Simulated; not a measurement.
## Bands, cutoff and cost in G0W0 for WS2/WSe2 (heterobilayer)

How do accuracy and time trade against each other in G0W0 on WS2/WSe2 (heterobilayer)?

Program: an electronic-structure code. Level of theory: G0W0 on PBE, plane waves, PAW. Results are calculated unless marked as measured.

**1. Starting point**

The cell holds 6 atoms: 2 W, 2 S and 2 Se. Its edges and angles: a = 3.219 Å, b = 3.219 Å, c = 42.200 Å, α = 90.0°, β = 90.0°, γ = 120.0°. Regions: layer 1 (WS2), 3 atoms (1 W and 2 S); layer 2 (WSe2), 3 atoms (1 W and 2 Se). Vacuum lies along c.

The structure was relaxed with PBE-D3(BJ). The runs that relaxed it are not among those shown. Spin-orbit coupling is left out unless a step names it. The default PAW set here is soft_1. Its files were made with PBE. The Coulomb interaction is cut off across the vacuum.

**2. 304 empty bands, screening to 50 eV**

G0W0 replaces the xc potential by the self-energy, built once from these orbitals. Only a window of levels is corrected, while the sums run over the empty bands that the input names.

Input file input.yaml:

```yaml
crystal:
  lattice:
    - [3.2190022178, 0.0, 0.0]
    - [-1.6095011089, 2.7877376955, 0.0]
    - [0.0, 0.0, 42.2]
  atoms:
    - { symbol: W, position: [0.3333333333, 0.6666666667, 0.4245745955] }
    - { symbol: S, position: [0.6666666667, 0.3333333333, 0.4613509029] }
    - { symbol: S, position: [0.6666666667, 0.3333333333, 0.3877223768] }
    - { symbol: W, position: [0.6666666667, 0.3333333333, 0.5717748791] }
    - { symbol: Se, position: [0.0, 0.0, 0.6122776232] }
    - { symbol: Se, position: [0.0, 0.0, 0.5313146296] }
  periodic: [true, true, false]
kpoints:
  mp_grid: { grid: [9, 9, 1] }
hamiltonian:
  xc: pbe
  pseudopotentials: { kind: paw, paw: { folder: "./paw" } }
scf:
  occupations: { method: fixed }
gw:
  n_empty_bands: 304
  ecut_chi: 50
  qp_bands: [v2, c2]
  qp_kpoints: band_edges
  screening: { model: contour_deformation }
```

Started as:

```bash
$ dft run input.yaml --threads 3 --pin off --max-ram 92160MiB --backend cuda --events-out ev --progress --plain --runs-dir out --devices 1 --max-vram 13GiB
```

Numbers of over 12 decimals in the logs are rounded to 6 here.

What it wrote:

```text
GPUs: using 1 of 1 available (devices: 1).
Engine: dft, x86_64-unknown-linux-gnu
Pseudopotentials: kind: paw
Pseudopotential: W, paw, valence charge 14, recommended cutoff 420 eV (normal), <dir>
Pseudopotential: S, paw, valence charge 6, recommended cutoff 420 eV (normal), <dir>
Pseudopotential: Se, paw, valence charge 16, recommended cutoff 420 eV (normal), <dir>
Functional definition: PBE
  parameter kappa = 0.804
  parameter beta = 0.066725
  exchange = pbe_x(kappa = kappa, mu = beta*pi^2/3)
  correlation = pbe_c(beta = beta)
device memory: the entry about to start is reckoned to put 4.4 GiB on a device that reports 60.1 GiB free (of which the cap on the GPU budget leaves the run 13.0 GiB)
GPU FFT provider: cuFFT
GPU libraries: cuBLAS 13.8.2, cuFFT 12.4.0, cuSOLVER 12.3.4
Crystal: 6 atoms, lattice volume = 378.692 Å³
Basis set: ecut = 420 eV, 7521 PW (Γ)
Bands: 44, of which v1, the nominal top of the filled ones, is band 36 counted from 1 (35 counted from 0)
Symmetry: 6 space group operations
Space group: P3m1 (ITA 156), of the structure as read, at distance tolerance 7.2e-5 Å
k-points: 12 of 81 (time reversal used)
Non-local potential: W, projectors of the file, l = 0: 3, l = 1: 2, l = 2: 2, l = 3: 1
Non-local potential: S, projectors of the file, l = 0: 2, l = 1: 2, l = 2: 1
Non-local potential: Se, projectors of the file, l = 0: 2, l = 1: 2, l = 2: 3, l = 3: 1
PAW form: soft (Blöchl's): semilocal exchange-correlation on the pseudo side does not see the compensation charge
PAW one-centre angular grid: W, 590 points (default); XC on 64 Gauss nodes
PAW one-centre angular grid: S, 110 points (default); XC on 64 Gauss nodes
PAW one-centre angular grid: Se, 590 points (default); XC on 64 Gauss nodes
Initial wavefunctions: pseudopotential atomic-orbital guess
GPU buffer pool allocated for 165888 grid points (all kernels)
GPU transforms: local potential and band sums: pruned to the plane-wave sphere, on 24×24×288
Functional: x = pbe(κ = 0.804, μ = 0.219515), c = pbe(β = 0.066725)
SCF iter   1: F=—  HF=-33518.855689 eV  |F-HF|=—  |Δ(HF+E_count)|=         —  Δρ=2.24e-2  dr2=2.64e0  ethr=3.10e-3  ⟨swp⟩=6.9  Hψ=2572  notcnv=0  defer=62
preconditioner: auto → Resta (q_TF=auto, 2.069 Å⁻¹)  ε∞=2.7  [insulator: Δε(μ)=1.130 eV  Ē_g=8.828 eV  n_scr=26 (ndim 8)  ℏωp=11.4 eV  f_vac=0.688  ε∞_Penn≈2.7  vacuum switching on, ρ_ref=5.7e-3 e/Å³]
SCF iter   2: F=—  HF=-33518.255527 eV  |F-HF|=—  |Δ(HF+E_count)|=   6.00e-1  Δρ=1.09e-2  dr2=6.32e-1  ethr=3.10e-3  ⟨swp⟩=3.2  Hψ=1059  notcnv=0  defer=50
SCF iter   3: F=—  HF=-33518.186076 eV  |F-HF|=—  |Δ(HF+E_count)|=   6.95e-2  Δρ=6.40e-3  dr2=3.27e-1  ethr=8.78e-4  ⟨swp⟩=3.9  Hψ=972  notcnv=0  defer=71
SCF iter   4: F=—  HF=-33518.144680 eV  |F-HF|=—  |Δ(HF+E_count)|=   4.14e-2  Δρ=2.14e-3  dr2=3.23e-2  ethr=4.54e-4  ⟨swp⟩=3.2  Hψ=920  notcnv=0  defer=72
SCF iter   5: F=—  HF=-33518.145722 eV  |F-HF|=—  |Δ(HF+E_count)|=   1.04e-3  Δρ=1.19e-3  dr2=3.24e-2  ethr=4.48e-5  ⟨swp⟩=4.6  Hψ=974  notcnv=0  defer=72
SCF iter   6: F=—  HF=-33518.143512 eV  |F-HF|=—  |Δ(HF+E_count)|=   2.21e-3  Δρ=4.44e-4  dr2=4.39e-3  ethr=4.48e-5  ⟨swp⟩=3.1  Hψ=717  notcnv=0  defer=72
SCF iter   7: F=—  HF=-33518.143205 eV  |F-HF|=—  |Δ(HF+E_count)|=   3.07e-4  Δρ=2.23e-4  dr2=2.02e-4  ethr=6.10e-6  ⟨swp⟩=3.1  Hψ=839  notcnv=0  defer=72
SCF iter   8: F=—  HF=-33518.143327 eV  |F-HF|=—  |Δ(HF+E_count)|=   1.22e-4  Δρ=1.34e-4  dr2=3.98e-4  ethr=2.80e-7  ⟨swp⟩=3.5  Hψ=1172  notcnv=0  defer=72
SCF iter   9: F=—  HF=-33518.143304 eV  |F-HF|=—  |Δ(HF+E_count)|=   2.30e-5  Δρ=4.10e-5  dr2=1.07e-5  ethr=2.80e-7  ⟨swp⟩=2.8  Hψ=728  notcnv=0  defer=70
SCF iter  10: F=—  HF=-33518.143308 eV  |F-HF|=—  |Δ(HF+E_count)|=   4.08e-6  Δρ=1.09e-5  dr2=5.42e-7  ethr=1.49e-8  ⟨swp⟩=3.9  Hψ=1175  notcnv=0  defer=66
SCF iter  11: F=-33518.143309 eV  HF=-33518.143309 eV  |F-HF|=4.13e-8  |Δ(HF+E_count)|=   6.11e-7  Δρ=3.15e-6  dr2=3.83e-8  ethr=1.39e-10  ⟨swp⟩=20.7  Hψ=3273  notcnv=0
SCF 1 converged in 11 iterations: F = -33518.143309 eV  dr2 = 3.83e-8
  greatest PAW one-centre occupation: 1.000 electrons in one spin orbital (limit 2), on the Se atom at site 5 (counted from 0), in its partial waves of l = 2
device memory: the entry about to start is reckoned to put 5.4 GiB (of the 5.5 GiB reckoned in all, the device holds 0.1 GiB already) on a device that reports 66.5 GiB free (of which the cap on the GPU budget leaves the run 12.9 GiB)
NSCF: frozen V_eff on 12 k-points
the band table was solved once the SCF had ended and its energy, with any forces and stress, was formed, with the checks that follow a solve (3060 applications of the Hamiltonian). They found nothing against the state; the energy, forces and stress were not computed again (output.eigenvalues in the input reference)
device memory: the entry about to start is reckoned to put 6.4 GiB on a device that reports 65.9 GiB free (of which the cap on the GPU budget leaves the run 13.0 GiB)
NSCF: frozen V_eff on 12 k-points
G₀W₀ screening: q 1/12
[... further progress lines ...]
device memory: the entry about to start is reckoned to put 1.4 GiB on a device that reports 54.2 GiB free (of which the cap on the GPU budget leaves the run 13.0 GiB)
NSCF: frozen V_eff on 1 k-points
SCF converged after 11 iterations
Free energy (F): -33518.143309 eV
Harris-Foulkes:  -33518.143309 eV  (|F-HF|=4.13e-8)
Internal energy: -33518.143309 eV  (E = F + TS)
E sigma→0 (E₀):  -33518.143309 eV
Fermi energy:    -5.062023 eV
--- Per-component energies (eV) ---
  E_band       = -2279.343019
  E_kinetic    = 1279.283106
  E_local      = -362064.272779  (includes V_loc(G=0)·N_el)
  E_nonlocal   = -690.159015
  E_hartree    = 180362.814131
  E_xc         = -884.958755
  E_vxc        = -811.129809  (∫ρ·V_xc dr)
  E_paw        = -22632.047543  (= ΣΔE_a)
  E_vpaw       = -718.666825  (= ΣTr[D̂ρ^β])
  E_aug_tail   = -0.000421  (compensation charges beyond the density's cutoff)
  E_ewald      = 171111.197966
  E_smearing   = -0.000000  (= −TS)
  E_closure    = -0.000000  (closes the sum)
  Σ components = -33518.143309   (vs F -33518.143309, Δ=0.00e0)
--- Band table (eV; the first three rows and the last of 12) ---
  k-point 0: bands = [... 32 lower, -6.0511, -6.0511, -5.8563, -5.0620, -2.8994, -2.8994, -2.6981, -2.6981, ... 4 higher]
  k-point 1: bands = [... 32 lower, -6.3778, -6.1665, -5.8779, -5.3376, -3.0354, -2.9631, -2.8711, -2.5490, ... 4 higher]
  k-point 2: bands = [... 32 lower, -6.6627, -6.5380, -6.2767, -6.0084, -3.4467, -3.1573, -3.0297, -2.6453, ... 4 higher]
  k-point 11: bands = [... 32 lower, -7.8808, -7.6707, -5.6918, -5.0787, -4.0349, -3.1127, -2.5100, -2.3509, ... 4 higher]
--- G₀W₀: contour deformation, 7 samples at zero and on the imaginary axis and 2 off it, 81 q-points, 304 empty bands' worth ---
  eigenvalues of the whole cell's RPA ε∞ on this k-mesh (on a slab, of 1 + 4πα/V) = 1.2500, 5.1154, 5.1154; static W/v taken at q = 0 is 0.368375
  gw.qp_kpoints: band_edges: 9 of 12 stored k-points solved, in 1 pass; an edge of the gap read off the rows below is read off those points alone
    valence top: of the k-points left out ik 7 came nearest to being solved in a further pass, in band 36 (counted from 1, as in the quasiparticle table): it holds the edge there only if its correction is more favourable than any solved in that band by at least 0.641 eV; those differ by 0.197 eV
    conduction bottom: of the k-points left out ik 2 came nearest to being solved in a further pass, in band 37 (counted from 1, as in the quasiparticle table): it holds the edge there only if its correction is more favourable than any solved in that band by at least 0.468 eV; those differ by 0.202 eV
    ik  band        ε_KS         Σx   Σc(E_QP)       V_xc       Z   E_QP_lin       E_QP  E_QP is
     0    35     -5.8563   -18.1617     1.2110   -16.9309  0.7432    -5.8761    -5.8760  root
     0    36     -5.0620   -19.0907     0.8960   -18.3103  0.7513    -4.9466    -4.9463  root
     0    37     -2.8994   -13.6353    -3.7699   -18.2244  0.7474    -2.0624    -2.0803  root
     0    38     -2.8994   -13.6353    -3.7699   -18.2244  0.7474    -2.0624    -2.0803  root
     1    35     -5.8779   -18.4353     1.2480   -17.1838  0.7433    -5.8814    -5.8814  root
     1    36     -5.3376   -19.1130     1.0571   -18.1535  0.7500    -5.2402    -5.2400  root
     1    37     -3.0354   -13.3529    -3.6360   -17.7353  0.7438    -2.2736    -2.2890  root
     1    38     -2.9631   -13.7761    -3.7482   -18.3001  0.7481    -2.1712    -2.1873  root
     3    35     -6.4375   -18.4497     1.6168   -16.8030  0.7356    -6.4674    -6.4673  root
     3    36     -6.0310   -18.9956     1.9012   -17.0463  0.7522    -6.0792    -6.0791  root
     3    37     -3.2146   -15.2843    -3.8437   -19.9120  0.7372    -2.4129    -2.4305  root
     3    38     -3.2097   -13.7981    -3.6948   -18.1521  0.7463    -2.5394    -2.5506  root
     4    35     -6.2401   -17.9024     1.6769   -16.1149  0.7473    -6.3511    -6.3508  root
     4    36     -5.7898   -18.4045     1.8990   -16.4241  0.7587    -5.8714    -5.8712  root
     4    37     -3.0340   -16.3327    -4.1667   -21.3163  0.7308    -2.1960    -2.2172  root
     4    38     -2.6574   -15.1213    -4.2251   -20.0852  0.7271    -1.8984    -1.9187  root
     6    35     -6.5258   -18.9583     1.7972   -17.1215  0.7420    -6.5654    -6.5654  root
     6    36     -5.8880   -19.3261     1.5037   -17.8580  0.7440    -5.8524    -5.8524  root
     6    37     -3.6462   -13.3959    -3.3355   -17.3568  0.7543    -3.0124    -3.0208  root
     6    38     -3.3395   -13.9202    -3.5445   -18.1523  0.7485    -2.6404    -2.6519  root
     8    35     -6.2651   -18.5567     1.4017   -17.1504  0.7460    -6.2696    -6.2696  root
     8    36     -5.5466   -18.0716     1.3628   -16.6690  0.7536    -5.5865    -5.5865  root
     8    37     -3.1026   -16.3037    -3.9682   -21.0642  0.7320    -2.2907    -2.3102  root
     8    38     -2.5144   -15.7033    -4.1283   -20.5681  0.7290    -1.7598    -1.7779  root
[...]
10    35     -6.0702   -18.8240     1.0170   -17.8751  0.7447    -6.0022    -6.0021  root
    10    36     -5.4003   -18.3055     1.0001   -17.3358  0.7489    -5.3699    -5.3699  root
    10    37     -3.4899   -15.8552    -3.5131   -20.1175  0.7409    -2.7263    -2.7408  root
    10    38     -2.8587   -15.1397    -3.6230   -19.4483  0.7443    -2.1606    -2.1733  root
    11    35     -5.6918   -18.8504     0.6700   -18.2848  0.7482    -5.5875    -5.5873  root
    11    36     -5.0787   -18.3621     0.7391   -17.6792  0.7503    -5.0225    -5.0224  root
    11    37     -4.0349   -15.7692    -3.1839   -19.6910  0.7488    -3.2854    -3.2969  root
    11    38     -3.1127   -15.7439    -3.4930   -19.9567  0.7463    -2.3812    -2.3930  root
```

It took 70 s on 1 × NVIDIA H100 80GB HBM3 (shared by 6 runs) with 3 threads of AMD EPYC 7R13 (Zen 3), shared host; peak memory 1.9 GiB; 69 s of CPU time.

The column dr2 measures how far the density is from self-consistency, as an energy; F and HF (Harris–Foulkes) agree once it is small.

Numbers from this step:

```
bands summed                                 : 340
plane waves in the screening matrix          : 283
q-points in the mesh                         : 81
G0W0 gap on the mesh                         : 1.649 eV
k of the valence top                         : 0, 0, 0
k of the conduction bottom                   : 0.3333, 0.3333, 0
starting gap on the mesh                     : 1.027 eV
Z at the valence top                         : 0.7513
Z at the conduction bottom                   : 0.7488
least direct G0W0 gap on the computed points : 1.725 eV
```

The gap on the mesh goes from 1.03 eV to 1.65 eV, a correction of +0.62 eV. Between the two edge states, bare exchange in place of the xc potential would open the gap by 4.70 eV, and correlation takes back 4.08 eV.

**3. 734 empty bands, screening to 90 eV**

Bands and screening cutoff are moved together, since each hides the error of the other.

Edit input.yaml of step 2 so:

```diff
@@ -20,5 +20,6 @@
   occupations: { method: fixed }
+  convergence: { dr2_threshold: 1.0e-10 }
 gw:
-  n_empty_bands: 304
-  ecut_chi: 50
+  n_empty_bands: 734
+  ecut_chi: 90.0
   qp_bands: [v2, c2]
```

What it wrote:

```text
GPUs: using 1 of 1 available (devices: 1).
[...]
GPU FFT provider: cuFFT
GPU libraries: cuBLAS 13.8.2, cuFFT 12.4.0, cuSOLVER 12.3.4
Crystal: 6 atoms, lattice volume = 378.692 Å³
Basis set: ecut = 420 eV, 7521 PW (Γ)
Bands: 44, of which v1, the nominal top of the filled ones, is band 36 counted from 1 (35 counted from 0)
[... 1 set-up line as in the run before ...]
[...]
k-points: 12 of 81 (time reversal used)
[...]
GPU buffer pool allocated for 165888 grid points (all kernels)
[...]
SCF iter   1: F=—  HF=-33518.855689 eV  |F-HF|=—  |Δ(HF+E_count)|=         —  Δρ=2.24e-2  dr2=2.64e0  ethr=3.10e-3  ⟨swp⟩=6.9  Hψ=2572  notcnv=0  defer=62
[...]
SCF iter  16: F=-33518.143309 eV  HF=-33518.143309 eV  |F-HF|=3.27e-10  |Δ(HF+E_count)|=  2.11e-10  Δρ=4.94e-8  dr2=4.17e-11  ethr=1.00e-12  ⟨swp⟩=19.1  Hψ=2846  notcnv=0
SCF 1 converged in 16 iterations: F = -33518.143309 eV  dr2 = 4.17e-11
[...]
NSCF: frozen V_eff on 12 k-points
[...]
G₀W₀ screening: q 1/12
[... further progress lines ...]
[...]
SCF converged after 16 iterations
Free energy (F): -33518.143309 eV
[...]
Internal energy: -33518.143309 eV  (E = F + TS)
E sigma→0 (E₀):  -33518.143309 eV
Fermi energy:    -5.061708 eV
[...]
--- Band table (eV; the first three rows and the last of 12) ---
  k-point 0: bands = [... 32 lower, -6.0508, -6.0508, -5.8560, -5.0617, -2.8991, -2.8991, -2.6978, -2.6978, ... 4 higher]
  k-point 1: bands = [... 32 lower, -6.3775, -6.1662, -5.8776, -5.3373, -3.0351, -2.9628, -2.8708, -2.5487, ... 4 higher]
  k-point 2: bands = [... 32 lower, -6.6624, -6.5377, -6.2764, -6.0081, -3.4464, -3.1570, -3.0294, -2.6450, ... 4 higher]
  k-point 11: bands = [... 32 lower, -7.8805, -7.6704, -5.6915, -5.0783, -4.0345, -3.1124, -2.5097, -2.3506, ... 4 higher]
[...]
0    35     -5.8560   -18.1617     0.9545   -16.9309  0.7379    -6.1338    -6.1322  root
     0    36     -5.0617   -19.0907     0.5846   -18.3103  0.7450    -5.2581    -5.2575  root
     0    37     -2.8991   -13.6353    -4.0560   -18.2244  0.7417    -2.3589    -2.3660  root
     0    38     -2.8991   -13.6353    -4.0560   -18.2244  0.7417    -2.3589    -2.3660  root
     1    35     -5.8776   -18.4353     0.9837   -17.1838  0.7379    -6.1470    -6.1454  root
     1    36     -5.3373   -19.1130     0.7508   -18.1535  0.7440    -5.5467    -5.5460  root
     1    37     -3.0351   -13.3529    -3.9112   -17.7352  0.7378    -2.5584    -2.5639  root
     1    38     -2.9628   -13.7761    -4.0308   -18.3001  0.7423    -2.4638    -2.4696  root
[...]
11    35     -5.6915   -18.8504     0.3884   -18.2847  0.7427    -5.8692    -5.8687  root
    11    36     -5.0783   -18.3621     0.4629   -17.6792  0.7454    -5.2990    -5.2983  root
    11    37     -4.0345   -15.7691    -3.4763   -19.6910  0.7422    -3.5852    -3.5889  root
    11    38     -3.1124   -15.7440    -3.7927   -19.9567  0.7396    -2.6888    -2.6924  root
```

Wall time 3.1 min (1 × NVIDIA H100 80GB HBM3 (shared by 6 runs) with 3 threads); peak memory 3.7 GiB.

This step gave:

- bands summed: 770
- plane waves in the screening matrix: 791
- q-points in the mesh: 81
- G0W0 gap on the mesh: 1.669 eV
- k of the valence top: 0, 0, 0
- k of the conduction bottom: 0.3333, 0.3333, 0
- starting gap on the mesh: 1.027 eV
- Z at the valence top: 0.7450
- Z at the conduction bottom: 0.7422
- least direct G0W0 gap on the computed points: 1.709 eV

Against the run with 9×9×1 mesh, 304 empty bands, screening to 50 eV, the gap moves by +0.019 eV.

**4. Side by side**

Times are wall times on 1 × NVIDIA H100 80GB HBM3 (shared by 6 runs) with 3 threads of AMD EPYC 7R13 (Zen 3), shared host. The host was busy with other work, so they are no guide to cost.

```csv
mesh,files,frequency,bands summed,cutoff (eV),start (eV),G0W0 (eV),time,host memory (GiB)
9×9×1,default PAW,contour deformation,340,50,1.027,1.649,70 s,1.9
9×9×1,default PAW,contour deformation,770,90,1.027,1.669,3.1 min,3.7
```

How the two edges are built up, in eV (the quasiparticle level is the starting level plus Σx plus Σc less Vxc):

```csv
run,edge,start,Σx,Σc,Vxc,Z,QP
340 bands,valence top,-5.06,-19.09,0.90,-18.31,0.75,-4.95
340 bands,conduction bottom,-4.03,-15.77,-3.18,-19.69,0.75,-3.30
770 bands,valence top,-5.06,-19.09,0.58,-18.31,0.74,-5.26
770 bands,conduction bottom,-4.03,-15.77,-3.48,-19.69,0.74,-3.59
```

**5. What came out**

```yaml
340_bands_50_ev: 1.649 eV
770_bands_90_ev: 1.669 eV
estimated_limit_in_bands_and_cutoff: 1.68 eV
mesh_and_start: 9×9×1, PBE
```

**Reading.** A line in one over the bands through the two rungs gives 1.68 eV, +0.02 eV from the top rung; with two points alone it is an unchecked estimate. The rungs stand 0.03 eV (340 bands) and 0.02 eV (770 bands) from it. From 340 to 770 bands the gap moves by +0.02 eV while the time grows 2.7-fold. Σc changes by −0.31 eV at the valence top and −0.29 eV at the conduction bottom, so the levels themselves move more than the gap between them. The mesh in the plane is coarse for a sheet; gap and any exciton binding can still move on denser ones. The many-body steps are scalar-relativistic: spin-orbit coupling is not in them.

[Paths, hosts, dates, memory and timing lines, banners, echoed tables and standing remarks are left out of the program output.]

[Logs are printed without paths, hosts, clocks, repeated set-up lines and the standing remarks that a program may print on its own settings, such as how far it seeks lower states.]

[Runs of the session that timed out or met a known fault of the program may be left out.]

[Cells called generated may have been cut or substituted from an entry of the Crystallography Open Database or the Materials Project.]

[Hosts, paths, dates, database ids (printed as entryN), source tags and the programs' standing remarks are cut or masked in the printed files.]
